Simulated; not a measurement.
## Simulated STM of Ir(100)-(3x1)-Au surface alloy

What would an STM show on Ir(100)-(3x1)-Au surface alloy at several biases?

Main program and level: unnamed code; plane-wave DFT, LDA, built-in PAW, in the first sound run; inputs show where later runs differ.

## Step 1: The structure

The cell holds 12 atoms: 11 Ir and 1 Au. Its edges and angles: a = 8.146 Å, b = 2.715 Å, c = 23.060 Å, α = 90.0°, β = 90.0°, γ = 90.0°. Vacuum lies along c.

## Step 2: Relaxing the slab

The structure is relaxed first, because levels and dipoles at a surface follow the positions of the outer atoms.

The input, input.yaml:

```yaml
crystal:
  lattice:
    - [8.1458701193, 0.0, 0.0]
    - [0.0, 2.7152900398, 0.0]
    - [0.0, 0.0, 23.06]
  atoms:
    - { symbol: Ir, position: [0.16666667, 0.5, 0.3686036427] }
    - { symbol: Ir, position: [0.5, 0.5, 0.3686036427] }
    - { symbol: Ir, position: [0.83333333, 0.5, 0.3686036427] }
    - { symbol: Ir, position: [0.0, 0.0, 0.4518647008] }
    - { symbol: Ir, position: [0.33333333, 0.0, 0.4518647008] }
    - { symbol: Ir, position: [0.66666667, 0.0, 0.4518647008] }
    - { symbol: Ir, position: [0.16666667, 0.5, 0.5351257589] }
    - { symbol: Ir, position: [0.5, 0.5, 0.5351257589] }
    - { symbol: Ir, position: [0.83333333, 0.5, 0.5351257589] }
    - { symbol: Ir, position: [0.0, 0.0, 0.618386817] }
    - { symbol: Ir, position: [0.33333333, 0.0, 0.618386817] }
    - { symbol: Au, position: [0.66666667, 0.0, 0.6313963573] }
kpoints:
  mp_grid: { grid: [4, 10, 1] }
hamiltonian:
  xc: lda
scf:
  occupations: { method: fermi_dirac, width: 0.1 }
  convergence: { dr2_threshold: 1.0e-08 }
efield:
  axis: 3
  dipole_correction: true
  ramp_position: 0.97
  ramp_width: 0.06
relax:
  f_tol: 0.015
  max_steps: 90
  constraints: [{ sites: [0, 1, 2, 3, 4, 5] }]
output:
  write_potential: true
  write_density: true
  volumetric_format: npy
```

Run with:

```sh
$ dft run input.yaml --threads 4 --pin off --max-ram 6144MiB --backend cpu --events-out ev --progress --plain --runs-dir out
```

Numbers of over 12 decimals in the logs are rounded to 6 here.

The log of the run:

```text
Engine: dft, x86_64-unknown-linux-gnu
Pseudopotentials: kind: paw
Pseudopotential: Ir, paw, valence charge 17, recommended cutoff 420 eV (normal), Ir.paw
Pseudopotential: Au, paw, valence charge 19, recommended cutoff 420 eV (normal), Au.paw
Functional definition: SPW92
  exchange = slater_x
  correlation = pw_c
Crystal: 12 atoms, lattice volume = 510.050 Å³
Basis set: ecut = 420 eV, 10067 PW (Γ)
Bands: 124, of which v1, the nominal top of the filled ones, is band 103 counted from 1 (102 counted from 0)
Symmetry: 4 space group operations
Space group: Pmm2 (ITA 25), of the structure as read, at distance tolerance 8.0e-5 Å
k-points: 18 of 40
Non-local potential: Ir, projectors of the file, l = 0: 3, l = 1: 2, l = 2: 2, l = 3: 1
Non-local potential: Au, projectors of the file, l = 0: 3, l = 1: 2, l = 2: 2, l = 3: 1
PAW form: soft (Blöchl's): semilocal exchange-correlation on the pseudo side does not see the compensation charge
PAW frozen core: Ir, regenerated for the run's functional, and the local potential with it (the file was generated under x = pbe(κ = 0.804, μ = 0.219515), c = pbe(β = 0.066725))
PAW frozen core: Au, regenerated for the run's functional, and the local potential with it (the file was generated under x = pbe(κ = 0.804, μ = 0.219515), c = pbe(β = 0.066725))
PAW one-centre angular grid: Ir, 590 points (default); XC on 64 Gauss nodes
PAW one-centre angular grid: Au, 590 points (default); XC on 64 Gauss nodes
Initial density: superposition of atomic densities (neutral atoms: chi_scale 0, normalization atom), corrected by the library's trained network
Initial wavefunctions: pseudopotential atomic-orbital guess
Functional: x = slater, c = lda
SCF iter   1: F=—  HF=-141152.810565 eV  |F-HF|=—  |Δ(HF+E_count)|=         —  Δρ=9.22e-3  dr2=3.70e0  ethr=1.77e-3  p=0.027 e·Å  D=9.71e-3 V/Å  ΔV_dip=-0.22 eV  dr2_dipole=7.97e-1  V_vac-E_F(+/−)=5.36/5.58 eV  ⟨swp⟩=8.7  Hψ=9747  notcnv=0  defer=29
efield: sawtooth ramp at fractional position 0.9700 (set: `efield.ramp_position`, or a place that a band, a saddle search or an elastic batch's reference lends), width 0.0600; the density the first Hamiltonian is built on has a dipole p = 0.027 e·Å; the dipole correction subtracts the counter field D = 9.71e-3 V/Å, which shifts the + side's vacuum level by -0.22 eV against the − side's; the planar-averaged density in the ramp window peaks in size at 9.8e-6 e/Å³
preconditioner: auto → LDOS  [metal: Δε(μ)=0.021 eV  Ē_g=6.138 eV  σ=0.100 eV  W_gap=0.05  n_scr=88 (ndim 8)  ℏωp=17.2 eV  f_vac=0.589  D(μ)=14.82/eV (n_scr^D=72)  β→1.0]
SCF iter   2: F=—  HF=-141152.711012 eV  |F-HF|=—  |Δ(HF+E_count)|=   9.96e-2  Δρ=3.41e-3  dr2=7.78e-2  ethr=1.77e-3  p=-0.003 e·Å  D=-1.17e-3 V/Å  ΔV_dip=0.03 eV  dr2_dipole=9.73e-4  V_vac-E_F(+/−)=5.82/5.79 eV  ⟨swp⟩=2.1  Hψ=2679  notcnv=0  defer=56
SCF iter   3: F=—  HF=-141152.704372 eV  |F-HF|=—  |Δ(HF+E_count)|=   6.64e-3  Δρ=2.21e-3  dr2=5.81e-2  ethr=3.78e-5  p=0.007 e·Å  D=2.58e-3 V/Å  ΔV_dip=-0.06 eV  dr2_dipole=7.30e-4  V_vac-E_F(+/−)=5.74/5.80 eV  ⟨swp⟩=3.0  Hψ=4999  notcnv=0  defer=64
SCF iter   4: F=—  HF=-141152.693853 eV  |F-HF|=—  |Δ(HF+E_count)|=   1.05e-2  Δρ=8.97e-4  dr2=8.48e-3  ethr=2.82e-5  p=0.005 e·Å  D=1.80e-3 V/Å  ΔV_dip=-0.04 eV  dr2_dipole=1.25e-4  V_vac-E_F(+/−)=5.79/5.83 eV  ⟨swp⟩=2.0  Hψ=2952  notcnv=0  defer=64
SCF iter   5: F=—  HF=-141152.692679 eV  |F-HF|=—  |Δ(HF+E_count)|=   1.17e-3  Δρ=1.42e-4  dr2=4.92e-4  ethr=4.12e-6  p=0.005 e·Å  D=1.62e-3 V/Å  ΔV_dip=-0.04 eV  dr2_dipole=6.40e-7  V_vac-E_F(+/−)=5.82/5.86 eV  ⟨swp⟩=2.0  Hψ=3838  notcnv=0  defer=64
SCF iter   6: F=—  HF=-141152.692599 eV  |F-HF|=—  |Δ(HF+E_count)|=   8.03e-5  Δρ=7.73e-5  dr2=7.49e-5  ethr=2.39e-7  p=0.005 e·Å  D=1.71e-3 V/Å  ΔV_dip=-0.04 eV  dr2_dipole=1.69e-7  V_vac-E_F(+/−)=5.83/5.87 eV  ⟨swp⟩=3.1  Hψ=4290  notcnv=0  defer=64
SCF iter   7: F=—  HF=-141152.692596 eV  |F-HF|=—  |Δ(HF+E_count)|=   2.50e-6  Δρ=2.85e-5  dr2=6.74e-6  ethr=3.64e-8  p=0.005 e·Å  D=1.74e-3 V/Å  ΔV_dip=-0.04 eV  dr2_dipole=2.21e-8  V_vac-E_F(+/−)=5.83/5.87 eV  ⟨swp⟩=2.1  Hψ=3269  notcnv=0  defer=64
SCF iter   8: F=—  HF=-141152.692118 eV  |F-HF|=—  |Δ(HF+E_count)|=   4.79e-4  Δρ=6.10e-6  dr2=2.91e-7  ethr=3.27e-9  p=0.005 e·Å  D=1.76e-3 V/Å  ΔV_dip=-0.04 eV  dr2_dipole=2.20e-9  V_vac-E_F(+/−)=5.83/5.87 eV  ⟨swp⟩=2.6  Hψ=3984  notcnv=0  defer=59
SCF iter   9: F=—  HF=-141152.692118 eV  |F-HF|=—  |Δ(HF+E_count)|=   8.22e-7  Δρ=2.10e-6  dr2=5.53e-8  ethr=1.41e-10  p=0.005 e·Å  D=1.77e-3 V/Å  ΔV_dip=-0.04 eV  dr2_dipole=4.22e-10  V_vac-E_F(+/−)=5.83/5.87 eV  ⟨swp⟩=3.3  Hψ=4964  notcnv=0  defer=59
SCF iter  10: F=-141152.692118 eV  HF=-141152.692118 eV  |F-HF|=2.56e-9  |Δ(HF+E_count)|=   7.96e-8  Δρ=8.05e-7  dr2=5.60e-9  ethr=4.85e-12  p=0.005 e·Å  D=1.78e-3 V/Å  ΔV_dip=-0.04 eV  dr2_dipole=2.03e-10  V_vac-E_F(+/−)=5.83/5.87 eV  ⟨swp⟩=8.2  Hψ=16338  notcnv=0
SCF 1 converged in 10 iterations: F = -141152.692118 eV  dr2 = 5.60e-9
  greatest PAW one-centre occupation: 1.003 electrons in one spin orbital (limit 2), on the Au atom at site 11 (counted from 0), in its partial waves of l = 0
relax step   1: F+E_penalty+E_count = -141152.69211844 eV  Δ(F+E_penalty+E_count) = +0.000e0 eV  max|allowed force component| = 1.426e0 eV/Å  Δτ_max = 0.0000 Å  (10 SCF iters, accepted)
Initial density: handed on by an earlier stage of this run
Initial wavefunctions: those handed on with the density
iter 1 solved again at ethr=1.70e-3 eV; its pass at ethr=3.10e-3 eV (dr2=3.49e0 eV) is discarded
SCF iter   1: F=—  HF=-141153.064625 eV  |F-HF|=—  |Δ(HF+E_count)|=         —  Δρ=9.71e-3  dr2=3.35e0  ethr=1.70e-3  p=0.005 e·Å  D=1.78e-3 V/Å  ΔV_dip=-0.04 eV  dr2_dipole=1.09e0  V_vac-E_F(+/−)=5.79/5.83 eV  ⟨swp⟩=1.2  Hψ=8122  notcnv=0  defer=38
efield: sawtooth ramp at fractional position 0.9700 (set: `efield.ramp_position`, or a place that a band, a saddle search or an elastic batch's reference lends), width 0.0600; the density the first Hamiltonian is built on has a dipole p = 0.005 e·Å; the dipole correction subtracts the counter field D = 1.78e-3 V/Å, which shifts the + side's vacuum level by -0.04 eV against the − side's; the planar-averaged density in the ramp window peaks in size at 1.0e-6 e/Å³
preconditioner: auto → LDOS  [metal: Δε(μ)=0.022 eV  Ē_g=6.369 eV  σ=0.100 eV  W_gap=0.06  n_scr=88 (ndim 8)  ℏωp=17.2 eV  f_vac=0.597  D(μ)=14.69/eV (n_scr^D=72)  β→1.0]
[...]
SCF iter   7: F=—  HF=-141153.003618 eV  |F-HF|=—  |Δ(HF+E_count)|=   1.43e-6  Δρ=3.35e-6  dr2=1.12e-7  ethr=3.57e-10  p=0.012 e·Å  D=4.23e-3 V/Å  ΔV_dip=-0.10 eV  dr2_dipole=1.43e-8  V_vac-E_F(+/−)=5.77/5.86 eV  ⟨swp⟩=2.1  Hψ=3887  notcnv=0  defer=62
SCF iter   8: F=—  HF=-141153.003618 eV  |F-HF|=—  |Δ(HF+E_count)|=   8.13e-8  Δρ=1.04e-6  dr2=1.33e-8  ethr=5.44e-11  p=0.012 e·Å  D=4.23e-3 V/Å  ΔV_dip=-0.10 eV  dr2_dipole=8.80e-11  V_vac-E_F(+/−)=5.77/5.86 eV  ⟨swp⟩=3.0  Hψ=4232  notcnv=0  defer=62
SCF iter   9: F=-141153.003618 eV  HF=-141153.003618 eV  |F-HF|=8.73e-11  |Δ(HF+E_count)|=   8.96e-9  Δρ=5.05e-7  dr2=2.86e-9  ethr=4.85e-12  p=0.012 e·Å  D=4.23e-3 V/Å  ΔV_dip=-0.10 eV  dr2_dipole=6.74e-11  V_vac-E_F(+/−)=5.77/5.86 eV  ⟨swp⟩=10.3  Hψ=15819  notcnv=0
SCF 3 converged in 9 iterations: F = -141153.003618 eV  dr2 = 2.86e-9
relax step   3: F+E_penalty+E_count = -141153.00361805 eV  Δ(F+E_penalty+E_count) = -5.017e-2 eV  max|allowed force component| = 1.700e-1 eV/Å  Δτ_max = 0.0774 Å  (9 SCF iters, accepted)
[...]
relax step   4: F+E_penalty+E_count = -141153.00671236 eV  Δ(F+E_penalty+E_count) = -3.094e-3 eV  max|allowed force component| = 2.970e-2 eV/Å  Δτ_max = 0.0261 Å  (8 SCF iters, accepted)
SCF iter   1: F=—  HF=-141153.007253 eV  |F-HF|=—  |Δ(HF+E_count)|=         —  Δρ=7.98e-5  dr2=7.64e-5  ethr=2.82e-7  p=0.011 e·Å  D=4.05e-3 V/Å  ΔV_dip=-0.09 eV  dr2_dipole=1.72e-5  V_vac-E_F(+/−)=5.77/5.86 eV  ⟨swp⟩=2.5  Hψ=3786  notcnv=0  defer=62
efield: sawtooth ramp at fractional position 0.9700 (set: `efield.ramp_position`, or a place that a band, a saddle search or an elastic batch's reference lends), width 0.0600; the density the first Hamiltonian is built on has a dipole p = 0.011 e·Å; the dipole correction subtracts the counter field D = 4.05e-3 V/Å, which shifts the + side's vacuum level by -0.09 eV against the − side's; the planar-averaged density in the ramp window peaks in size at 1.6e-6 e/Å³
preconditioner: auto → LDOS  [metal: Δε(μ)=0.008 eV  Ē_g=6.366 eV  σ=0.100 eV  W_gap=0.02  n_scr=88 (ndim 8)  ℏωp=17.2 eV  f_vac=0.597  D(μ)=14.85/eV (n_scr^D=72)  β→1.0]
SCF iter   2: F=—  HF=-141153.007266 eV  |F-HF|=—  |Δ(HF+E_count)|=   1.32e-5  Δρ=4.19e-5  dr2=1.86e-5  ethr=3.71e-8  p=0.011 e·Å  D=4.06e-3 V/Å  ΔV_dip=-0.09 eV  dr2_dipole=2.85e-7  V_vac-E_F(+/−)=5.77/5.86 eV  ⟨swp⟩=2.9  Hψ=4086  notcnv=0  defer=62
SCF iter   3: F=—  HF=-141153.007255 eV  |F-HF|=—  |Δ(HF+E_count)|=   1.17e-5  Δρ=1.64e-5  dr2=3.69e-6  ethr=9.03e-9  p=0.011 e·Å  D=4.07e-3 V/Å  ΔV_dip=-0.09 eV  dr2_dipole=1.75e-7  V_vac-E_F(+/−)=5.77/5.86 eV  ⟨swp⟩=2.7  Hψ=3653  notcnv=0  defer=62
SCF iter   4: F=—  HF=-141153.006794 eV  |F-HF|=—  |Δ(HF+E_count)|=   4.60e-4  Δρ=4.17e-6  dr2=2.12e-7  ethr=1.79e-9  p=0.011 e·Å  D=4.07e-3 V/Å  ΔV_dip=-0.09 eV  dr2_dipole=1.85e-8  V_vac-E_F(+/−)=5.77/5.86 eV  ⟨swp⟩=2.9  Hψ=3879  notcnv=0  defer=62
SCF iter   5: F=—  HF=-141153.006794 eV  |F-HF|=—  |Δ(HF+E_count)|=   1.90e-8  Δρ=1.13e-6  dr2=1.24e-8  ethr=1.03e-10  p=0.011 e·Å  D=4.07e-3 V/Å  ΔV_dip=-0.09 eV  dr2_dipole=1.26e-9  V_vac-E_F(+/−)=5.77/5.86 eV  ⟨swp⟩=2.2  Hψ=3549  notcnv=0  defer=62
SCF iter   6: F=-141153.006794 eV  HF=-141153.006794 eV  |F-HF|=2.97e-9  |Δ(HF+E_count)|=   2.11e-8  Δρ=4.33e-7  dr2=1.42e-9  ethr=4.85e-12  p=0.011 e·Å  D=4.07e-3 V/Å  ΔV_dip=-0.09 eV  dr2_dipole=3.35e-11  V_vac-E_F(+/−)=5.77/5.86 eV  ⟨swp⟩=10.2  Hψ=15742  notcnv=0
SCF 5 converged in 6 iterations: F = -141153.006794 eV  dr2 = 1.42e-9
relax step   5: F+E_penalty+E_count = -141153.00679432 eV  Δ(F+E_penalty+E_count) = -8.196e-5 eV  max|allowed force component| = 1.246e-2 eV/Å  Δτ_max = 0.0017 Å  (6 SCF iters, accepted)
NSCF: frozen V_eff on 18 k-points
the band table was solved once a step of the walk had ended and its energy, with any forces and stress, was formed, with the checks that follow a solve (10781 applications of the Hamiltonian). They found nothing against the state; the energy, forces and stress were not computed again (output.eigenvalues in the input reference)
WARN: The output density's exchange-correlation potential varies sharply where the density is thin. Do not read a vacuum level from v_tot or v_xc, or from such a field of the output density. On a cell that repeats whose density bears no net charge and no dipole along the vacuum's axis use v_es (v_loc + v_h of the components); under efield.dipole_correction with no amplitude use v_es + v_field, which holds any externa [...]
SCF converged after 6 iterations
Free energy (F): -141153.006794 eV
Harris-Foulkes:  -141153.006794 eV  (|F-HF|=2.97e-9)
Internal energy: -141152.516621 eV  (E = F + TS)
E sigma→0 (E₀):  -141152.761707 eV
Entropy (-TS):   -0.490174 eV (-40.848 meV/atom)
Fermi energy:    4.552363 eV
Dipole field:    D = 0.004075 V/Å  (p = 0.011485 e·Å, saw-weighted, corrected)
Work function:   Φ+ = 5.7704 eV   Φ− = 5.8643 eV
Levels:          The Fermi level and band energies are counted from a zero that moves with the ramp; work functions are not
--- Per-component energies (eV) ---
  E_band       = -5312.435604
  E_kinetic    = 7451.145568
  E_local      = -317960.415236  (includes V_loc(G=0)·N_el)
  E_nonlocal   = 964.221013
  E_hartree    = 155389.923303
  E_xc         = -3145.636592
  E_vxc        = -3558.452020  (∫ρ·V_xc dr)
  E_paw        = -107910.039280  (= ΣΔE_a)
  E_vpaw       = -2988.913292  (= ΣTr[D̂ρ^β])
  E_aug_tail   = 0.001778  (compensation charges beyond the density's cutoff)
  E_efield     = 0.000023  (sawtooth field / dipole correction)
  E_vefield    = 0.126977  (∫n·V_field dr)
  E_ewald      = 124053.232461
  E_core_change = 5.050341  (= ΣΔE_core)
  E_smearing   = -0.490174  (= −TS)
  E_closure    = -0.000000  (closes the sum)
  Σ components = -141153.006794   (vs F -141153.006794, Δ=0.00e0)
--- Forces (eV/Å), atoms counted from 1 ---
  atom   1  Ir     0.00000000     0.00000000     1.42778488
  atom   2  Ir     0.00468525     0.00000000     1.19831762
  atom   3  Ir    -0.00468525     0.00000000     1.19831762
  atom   4  Ir    -0.14458788     0.00000000    -1.37184331
  atom   5  Ir     0.14458788     0.00000000    -1.37184331
  atom   6  Ir     0.00000000     0.00000000    -1.07948595
  atom   7  Ir     0.00000000     0.00000000    -0.00590805
  atom   8  Ir     0.00587718     0.00000000     0.00212169
  atom   9  Ir    -0.00587718     0.00000000     0.00212169
  atom  10  Ir     0.01246052     0.00000000     0.00210623
  atom  11  Ir    -0.01246052     0.00000000     0.00210623
  atom  12  Au     0.00000000     0.00000000    -0.00389784
  max |Σ_I F_I| component: 1.03e-4 eV/Å
--- Band table (eV; the first three rows and the last of 18) ---
  k-point 0: bands = [... 99 lower, 4.0845, 4.0891, 4.2177, 4.3224, 4.4774, 4.5735, 4.5989, 4.7074, ... 17 higher]
  k-point 1: bands = [... 99 lower, 3.8466, 3.8990, 4.1662, 4.1675, 4.3599, 4.5327, 4.6231, 4.6367, ... 17 higher]
  k-point 2: bands = [... 99 lower, 3.7363, 3.7797, 3.9390, 4.2013, 4.2465, 4.4528, 4.5143, 4.5829, ... 17 higher]
  k-point 17: bands = [... 99 lower, 5.0799, 5.0834, 5.2667, 5.3208, 5.5314, 5.9052, 6.0253, 6.0398, ... 17 higher]
--- Relaxed structure (5 steps of the walk, 5 accepted, 0 SCFs on fresh bases) ---
  F+E_penalty+E_count = -141153.00679432 eV   max|allowed force component| = 1.246e-2 eV/Å
  atoms:
    - { symbol: Ir, position: [0.166667, 0.5, 0.368604] }
    - { symbol: Ir, position: [0.500000, 0.5, 0.368604] }
    - { symbol: Ir, position: [0.833333, 0.5, 0.368604] }
    - { symbol: Ir, position: [1.6666666704153361e-9, 0.0, 0.451865] }
    - { symbol: Ir, position: [0.333333, 0.0, 0.451865] }
    - { symbol: Ir, position: [0.666667, 0.0, 0.451865] }
    - { symbol: Ir, position: [0.166667, 0.5, 0.532921] }
    - { symbol: Ir, position: [0.498693, 0.5, 0.533171] }
    - { symbol: Ir, position: [0.834640, 0.5, 0.533171] }
    - { symbol: Ir, position: [0.00502441, 0.0, 0.611228] }
    - { symbol: Ir, position: [0.328309, 0.0, 0.611228] }
    - { symbol: Au, position: [0.666667, 0.0, 0.622949] }
```

Run time: 1.7 min. Hardware: 4 threads of AMD EPYC 7B13 (Zen 3), shared host; peak memory 1.9 GiB.

Step by step:

| step | energy less that of the first step (eV) | largest force component (eV/Å) |
| --- | --- | --- |
| 1 | 0.0000 | 1.4260 |
| 2 | -0.2613 | 1.2034 |
| 3 | -0.3115 | 0.1700 |
| 4 | -0.3146 | 0.0297 |
| 5 | -0.3147 | 0.0125 |

The run keeps the 4 symmetry operations that it works with, so distortions that break them were not tested.

The atoms that moved most (Å):

| atom | dx | dy | dz | length |
| --- | --- | --- | --- | --- |
| Au12 | 0.000 | 0.000 | -0.195 | 0.195 |
| Ir10 | 0.041 | 0.000 | -0.165 | 0.170 |
| Ir11 | -0.041 | 0.000 | -0.165 | 0.170 |
| Ir7 | 0.000 | 0.000 | -0.051 | 0.051 |
| Ir9 | 0.011 | 0.000 | -0.045 | 0.046 |
| Ir8 | -0.011 | 0.000 | -0.045 | 0.046 |

This step gave:

```
energy at zero smearing        : -141152.7617 eV
work function, upper face      : 5.770 eV
work function, lower face      : 5.864 eV
dipole along the normal        : 0.01149 e·Å
step between the vacuum levels : -0.09397 eV
```

The relaxation took 5 steps and lowered the energy by 0.31 eV; the largest force on the free atoms ends at 0.012 eV/Å.

The work function of the upper face is 5.77 eV.

[end of part 1 of 3]

[Logs are printed without paths, hosts, clocks, repeated set-up lines and the standing remarks that a program may print on its own settings, such as how far it seeks lower states.]

[Hosts, paths, dates, database ids (printed as entryN), source tags and the programs' standing remarks are cut or masked in the printed files.]
